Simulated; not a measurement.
# CsPt (built on the sites of a database entry of LiPt): from the cell to its phonons, part 3 of 3

Wanted: phonon frequencies of CsPt (built on the sites of a database entry of LiPt) and what follows from them.

DFT PBEsol, scalar-relativistic, plane waves, norm-conserving pseudopotentials.

So far. Step 4 (Tight relaxation): The forces vanish by symmetry and the pressure is 0.002 GPa, within the tolerances set. The cell now holds 25.64 Å³/atom. Step 5 (Linear response at the zone centre): Before it was imposed, the acoustic sum rule was missed by 2.3e-4 eV/Å². Small misses are needed for a sound result but don't prove that mesh and cutoff are converged. The lowest optical mode is real, 25.3 cm⁻¹. The relaxed cell has a = 3.286, c = 5.483 Å (conventional setting).

The structure was built from a prototype and need not be the compound's stable phase.

### 6. Phonons on a q mesh

Stability and thermal properties need the whole zone. Linear response on a 3×3×2 q mesh gives force constants as far as a supercell of that size would.

File input.yaml:

```yaml
crystal:
  lattice:
    - [3.2864672473, 0.0, 0.0]
    - [-1.6432336237, 2.8461641249, 0.0]
    - [0.0, 0.0, 5.4825948041]
  atoms:
    - { symbol: Cs, position: [0.0, 0.0, 0.5] }
    - { symbol: Pt, position: [0.6666666667, 0.3333333333, 0.0] }
kpoints:
  mp_grid: { grid: [15, 15, 8] }
hamiltonian:
  xc: pbesol
  pseudopotentials: { kind: nc }
scf:
  occupations: { method: methfessel_paxton, width: 0.2 }
output:
  eigenvalues: true
phonons:
  method: dfpt
  qmesh: [3, 3, 2]
  temperatures: { t_max: 1000, t_step: 50 }
  qpath:
    path:
      - [[0.0, 0.0, 0.0], [0.5, 0.0, 0.0], [0.33333333, 0.33333333, 0.0], [0.0, 0.0, 0.0], [0.0, 0.0, 0.5], [0.5, 0.0, 0.5], [0.33333333, 0.33333333, 0.5], [0.0, 0.0, 0.5]]
      - [[0.5, 0.0, 0.5], [0.5, 0.0, 0.0]]
      - [[0.33333333, 0.33333333, 0.5], [0.33333333, 0.33333333, 0.0]]
    npoints: 10
```

On the command line:

```
> dft run input.yaml --threads 8 --pin off --max-ram 14336MiB --backend cpu --events-out ev --progress --plain --runs-dir out
```

Numbers of over 12 decimals in the logs are rounded to 6 here.

Log:

```text
[...]
Crystal: 2 atoms, lattice volume = 51.283 Å³
Basis set: ecut = 1142.878222 eV, 4489 PW (Γ), exchange–correlation on 80×80×128 points (8 copies of the dense FFT grid, shifted against one another)
Bands: 18, of which v1, the nominal top of the filled ones, is band 14 counted from 1 (13 counted from 0)
Symmetry: 12 space group operations
k-points: 135 of 1800 (time reversal used)
[...]
SCF iter   1: F=—  HF=-4195.482574 eV  |F-HF|=—  |Δ(HF+E_count)|=         —  Δρ=2.58e-1  dr2=9.56e1  ethr=3.10e-3  ⟨swp⟩=9.8  Hψ=18378  notcnv=0
[...]
SCF iter  15: F=-4187.188879 eV  HF=-4187.188879 eV  |F-HF|=1.82e-12  |Δ(HF+E_count)|=  2.73e-12  S|Δr|=    0.00e0  Δρ=8.85e-8  dr2=2.30e-12  ethr=1.00e-12  ⟨swp⟩=9.6  Hψ=15051  notcnv=0
SCF 1 converged in 15 iterations: F = -4187.188879 eV  dr2 = 2.30e-12
phonons: the bands overlap, so this run is a metal and interpolates without the dipole-dipole term. If the crystal is really an insulator or semiconductor, its LO-TO splitting is missing
NSCF: frozen V_eff on 135 k-points
WARN: eigensolver did not converge (k=26): 1 band(s) unlocked after 2 eigensolves, warm-restarted (20 sweeps on the last) at ethr=1.08e-12 eV (storage-precision floor; scheduled 1.00e-12 eV) (lowest unlocked band 17, counted from 0; max residual 2.58e-5 eV among the unlocked bands, 2.58e-5 eV over every band; other slots of this pass that fall short are told together in one closing line; warning suppressed until the next SCF loop or pass starts)
WARN: eigensolver did not converge in 2 slots of this pass, the one above among them; of largest residual over every band (k=55): 1 band(s) unlocked (lowest unlocked band 17, counted from 0; max residual 2.56e-4 eV among the unlocked bands, 2.56e-4 eV over every band); of lowest unlocked band (k=26): band 17
[...]
DFPT response loops at q = (0, 0, 0) (fractional): preconditioner auto → Kerker (q_TF=auto, 2.452 Å⁻¹) (partly filled bands, converged f_vac=0.000); β = 1.00, the filter's whole step (`scf.mixing.beta` (0.50) is not read by the response loops under this deck's `scf.mixing.preconditioner`; to damp them name `kerker` or `kerker_dos`, under which they read `scf.mixing.beta`, and type it under 1.00, their step now; both keys bind the ground state too); Broyden in place of MSR1
[...]
SCF converged after 15 iterations
[...]
Free energy (F): -4187.188879 eV
[...]
Internal energy: -4187.185239 eV  (E = F + TS)
E sigma→0 (E₀):  -4187.187969 eV
Entropy (-TS):   -0.003640 eV (-1.820 meV/atom)
Fermi energy:    12.979091 eV
[...]
--- Band table (eV; the first three rows and the last of 135) ---
  k-point 0: bands = [... 10 lower, 11.3265, 11.3265, 12.0567, 12.0567, 15.7446, 18.0666, 18.1800, 18.1800]
  k-point 1: bands = [... 10 lower, 11.3190, 11.3190, 12.0608, 12.0608, 15.7108, 17.5580, 18.2168, 18.2168]
  k-point 2: bands = [... 10 lower, 11.3019, 11.3019, 12.0694, 12.0694, 15.5675, 16.4471, 18.3121, 18.3121]
  k-point 134: bands = [... 10 lower, 11.0368, 11.2518, 11.5036, 14.2339, 15.0895, 18.6666, 19.0034, 19.4232]
--- Phonons (Γ-DFPT): 4 representative perturbations + reference (Σ response iterations 8) ---
  ASR residual: 3.525e-4 → 0.000e0 eV/Å²; symmetrization residual: 8.669e-6 eV/Å²
  ASR residual per site (eV/Å²): 8.40e-5 3.53e-4
  Γ frequencies (cm⁻¹): 0.00 0.00 0.00 25.32 25.32 102.66
--- Phonons (arbitrary-q DFPT): 6 irreducible q on the 3×3×2 mesh ---
  q = [0.0000, 0.0000, 0.0000] (star 1, of the zone-centre solve; hermiticity 5.66e-6, symmetrization 3.35e-11): -0.00 -0.00 0.00 25.32 25.32 102.66
  q = [0.0000, 0.0000, -0.5000] (star 1, 4 solved perturbations in 910 linear systems a pass and spin channel, the states on 320 of 1800 k-point pairs; hermiticity 2.23e-8, symmetrization 1.12e-8, the responses' own estimated error 5.0e-4 eV/Å²): 15.97 15.97 22.23 22.23 81.57 93.15
  q = [0.0000, 0.3333, 0.0000] (star 6, 6 solved perturbations on 600 of 1800 k-point pairs; hermiticity 2.87e-6, symmetrization 4.83e-10, the responses' own estimated error 5.1e-4 eV/Å²): -65.50 -36.06 12.63 81.96 91.61 156.60
[...]
sum rule: each row above includes the acoustic sum rule's correction from the zone centre's row sums; it moved no ω² by more than (0.70 cm⁻¹)²
  mesh force constants: q→R imaginary residual 2.09e-16; ASR residual 3.525e-4 → 0.000e0 eV/Å²; symmetrization residual 6.217e-15 eV/Å²
  interpolated dispersion: 93 rows × 6 modes
  density of states and harmonic sums: on the 24×24×12 q-mesh, interpolated from the force constants of a 3×3×2 supercell (no non-analytic term)
  largest difference from the sums on the solved wave vectors: F 1.70e-2 eV, S 2.04e-5 and C_V 1.88e-6 eV/K
  zero-point energy: 0.022479 eV/cell   skipped modes (ω ≤ 0): 858, of them read as no rigid motion or as one in doubt: 855 (2.033e0 modes/cell left out, lowest -85.02 cm⁻¹)   left out of the sums: 3.39e-1 of the cell's modes: C_V's classical limit lies that fraction below 3 k_B per atom; for a crystal, a wire or a layer, F and S can be off by more, and a phonons.interpolated_qmesh denser along its periods is the remedy for the sampling
```

Wall time 5 min (8 threads of AMD EPYC 7R43, shared host); peak memory 4.4 GiB.

Numbers from this step:

| Property | Result |
| --- | --- |
| sum-rule residual before enforcement | 3.53e-4 eV/Å² |
| lowest frequency on the path | -85.02 cm⁻¹ |
| highest frequency on the path or at a solved wavevector | 180.3 cm⁻¹ |
| lowest mode on the q mesh (acoustic modes at Γ apart) | -81.3 cm⁻¹ |

Frequencies (cm⁻¹) solved at each irreducible wavevector; negative means imaginary. Frequencies by wavevector, by row:

```csv
q in reciprocal lattice units,star,mode 1,mode 2,mode 3,mode 4,mode 5,mode 6
0 0 0,1,0,0,0,25.3,25.3,102.7
0 0 -0.5,1,16,16,22.2,22.2,81.6,93.2
0 0.3333 0,6,-65.5,-36.1,12.6,82,91.6,156.6
0 0.3333 -0.5,6,-72.4,-35,61.9,80.9,83.7,156.2
0.3333 0.3333 0,2,-71.2,-67.9,-23,88.7,149.5,154
0.3333 0.3333 -0.5,2,-81.3,-69.1,43.4,86.7,149.6,154
```

Interpolated from a 3×3×2 q mesh. The phonon branches at the labelled points (cm⁻¹):

```
    point  branch 1  branch 2  branch 3  branch 4  branch 5  branch 6
        Γ         0         0         0        25        25       103
  halfway       -52       -28        17        68        95       128
        M       -77       -44       -14        90        93       180
  halfway       -76       -54       -19        89       116       173
        K       -71       -68       -23        89       150       154
  halfway       -58       -35        16        84        93       138
        Γ         0         0         0        25        25       103
  halfway        10        10        24        24        52       101
        A        16        16        22        22        82        93
  halfway       -58       -26        67        74        82       128
        L       -85       -43        47        86        92       180
  halfway       -84       -57        46        85       117       172
        H       -81       -69        43        87       150       154
  halfway       -64       -36        68        78        89       138
        A        16        16        22        22        82        93
jump to L       -85       -43        47        86        92       180
  halfway       -82       -44        33        88        93       180
        M       -77       -44       -14        90        93       180
jump to H       -81       -69        43        87       150       154
  halfway       -76       -70        29        88       150       154
        K       -71       -68       -23        89       150       154
```

The phonon branches as a text plot (rows in cm⁻¹):

```
    175 |      *****                     *****           ****
    164 |     *     * ***               *     * ***
    153 |            *   *                     *   *         ****
    142 |    *      * *   *            *      * *   *
    131 |              *                         *
    120 |          *       *                 *    *
    108 |   *           *             *     *
     97 |*****  ***      ***********       *       * * ******
     86 |  *  *************        ******************************
     75 |    *                    *  ***            *
     64 | *                **    *  *  **          ** *
     53 |  **                         *  **      **  *
     42 | *                 **  *    *     ******     ** **  *
     31 |*                   *     **                  *      *
     20 |   **            **  ******                    *  *   *
      9 |***  *          *  ** *** **                 **
     -2 |*     *            * *
    -13 | **    ***    **    *       **              *      *
    -24 | * *      ****    **       *                 *         *
    -35 |  * **           *          * ***          **
    -46 |   *  ****     ** *          *   ***      *     ****
    -57 |    *     *   *  *                  *   **
    -68 |     **    ******             *      ***  **        ****
    -79 |       ****                    ***********      *******
         Γ      M    K        Γ   A       L    H       A|L M|H  K
```

Tetrahedra on a 24×24×12 mesh, mean over bins of 5 cm-1. Interpolated from a 3×3×2 q mesh. Phonon density of states against wavenumber; read off at these points:

| wavenumber (cm⁻¹) | phonon density of states (1/cm⁻¹/cell) |
| --- | --- |
| -88 | 3.0e-5 |
| -78 | 0.0475 |
| -68 | 0.0255 |
| -58 | 0.0264 |
| -52 | 0.0281 |
| -42 | 0.0396 |
| -32 | 0.0202 |
| -22 | 0.0137 |
| -12 | 0.0114 |
| -2 | 0.00656 |
| 8 | 0.00772 |
| 12 | 0.00952 |
| 22 | 0.0146 |
| 32 | 0.0187 |
| 42 | 0.0273 |
| 48 | 0.0290 |
| 52 | 0.0220 |
| 62 | 0.0175 |
| 72 | 0.0167 |
| 82 | 0.0387 |
| 88 | 0.126 |
| 98 | 0.0365 |
| 108 | 0.0152 |
| 118 | 0.0129 |
| 128 | 0.0115 |
| 138 | 0.0104 |
| 148 | 0.00922 |
| 152 | 0.00992 |
| 162 | 0.0316 |
| 172 | 0.0218 |
| 182 | 9.0e-5 |

The partial phonon density of states has structure finer than the step of the table below, so its rows give means over 10 cm⁻¹, whole bins alone (the curve runs from -94.8 to 195 cm⁻¹). Peaks (cm⁻¹: height): Cs 45.6: 0.0242, 56.5: 0.0211, 67.5: 0.0182, 78.4: 0.0237, 93.0: 0.0347, 102.1: 0.0281, 164.1: 0.0317; Pt -76.6: 0.0427, -43.7: 0.0384, 87.5: 0.0863.

Phonopy on the run's constants, 19x19x11 mesh, Gaussian sigma 2.1 cm-1. Interpolated from a 3×3×2 q mesh. Partial phonon density of states against wavenumber; means over each step; values in 1/cm⁻¹/cell:

```
wavenumber (cm⁻¹)       Cs       Pt
              -80  0.00362   0.0323
              -70  0.00166   0.0291
              -60  0.00112   0.0249
              -50   9.4e-4   0.0301
              -40   5.8e-4   0.0306
              -30   4.1e-4   0.0185
              -20  0.00281   0.0121
              -10  0.00444  0.00567
                0  0.00226  0.00240
               10  0.00492  0.00452
               20   0.0104  0.00398
               30   0.0122  0.00331
               40   0.0201  0.00580
               50   0.0196  0.00461
               60   0.0154  0.00297
               70   0.0128  0.00267
               80   0.0181   0.0182
               90   0.0300   0.0577
              100   0.0254  0.00751
              110   0.0126   5.1e-4
              120   0.0125   2.3e-4
              130   0.0104   1.3e-4
              140   0.0102   8.5e-5
              150   0.0103   5.8e-5
              160   0.0225   1.3e-4
              170   0.0241   1.1e-4
              180   0.0101   4.0e-5
              190   2.9e-5        0
```

Second derivatives of the energy by pair, one row for each kind of neighbour of each atom listed. Each entry sums the pair over the periodic images of the supercell that the q mesh stands for, and in a polar crystal it holds the long-range dipole part too. Force constants by pair, by row:

```csv
atom,neighbour,distance (Å),third of the trace (eV/Å²),along the pair's line (eV/Å²)
Cs1,itself,0,5.414,–
Cs1,Cs,3.286,-0.6732,-2.67
Cs1,Pt,3.334,-0.2231,-0.8067
Cs1,Pt,4.681,0.0118,0.067
Cs1,Cs,5.483,-0.0728,-0.2722
Cs1,Cs,5.692,-0.0075,-0.0082
Cs1,Pt,5.72,0.0204,0.04
Cs1,Cs,6.392,-0.0216,-0.0415
Pt2,itself,0,0.3076,–
Pt2,Pt,3.286,0.2018,0.772
Pt2,Cs,3.334,-0.2231,-0.8067
Pt2,Cs,4.681,0.0118,0.067
Pt2,Pt,5.483,-0.0589,-0.2083
Pt2,Pt,5.692,-0.0446,-0.0863
Pt2,Cs,5.72,0.0204,0.04
Pt2,Pt,6.392,-0.0292,-0.0653
```

Symmetry leaves 6 wavevectors to solve. The lowest mode among them, the acoustic zeros apart, lies at q = (0.333, 0.333, -0.5) and is imaginary, 81.3i cm⁻¹, so the energy falls along it. Between them the interpolated path dips to 85i cm⁻¹.

### 7. Outcome

* space group after relaxation (within 0.01 Å): P-6m2
* volume per atom: 25.6 Å³
* electronic character: no gap on this mesh
* highest optical mode at the zone centre (no LO-TO term): 103 cm⁻¹
* lowest optical zone-centre mode: 25.3 cm⁻¹
* lowest mode on the q mesh (acoustic modes at Γ apart): -81.3 cm⁻¹
* highest frequency on the path or at a solved wavevector: 180 cm⁻¹
* imaginary modes on the 3×3×2 q mesh: yes

In words: Modes are clearly imaginary (beyond 10i cm⁻¹) at 4 of the 6 irreducible wavevectors, most at q = (0.333, 0.333, -0.5) (81.3i cm⁻¹), so this structure is not a minimum of the energy. The optical modes at Γ span 25 to 103 cm⁻¹. With no gap, or one that is small against the smearing, the frequencies hang on the k mesh and the smearing, most of all near Kohn anomalies. The phonon runs are without spin polarisation, although the cell has an odd electron count. Spin-orbit coupling is left out, which can matter for the heavy elements here. A phonon run warned that its eigensolver left some bands unconverged in a pass. The starting cell was built on a prototype and not taken from a measurement, so the phase need not exist. These are harmonic frequencies at zero temperature: anharmonic shifts, linewidths and thermal expansion are left out.

[Logs are printed without paths, hosts, clocks, repeated set-up lines and the standing remarks that a program may print on its own settings, such as how far it seeks lower states.]

[Hosts, paths, dates, database ids (printed as entryN), source tags and the programs' standing remarks are cut or masked in the printed files.]
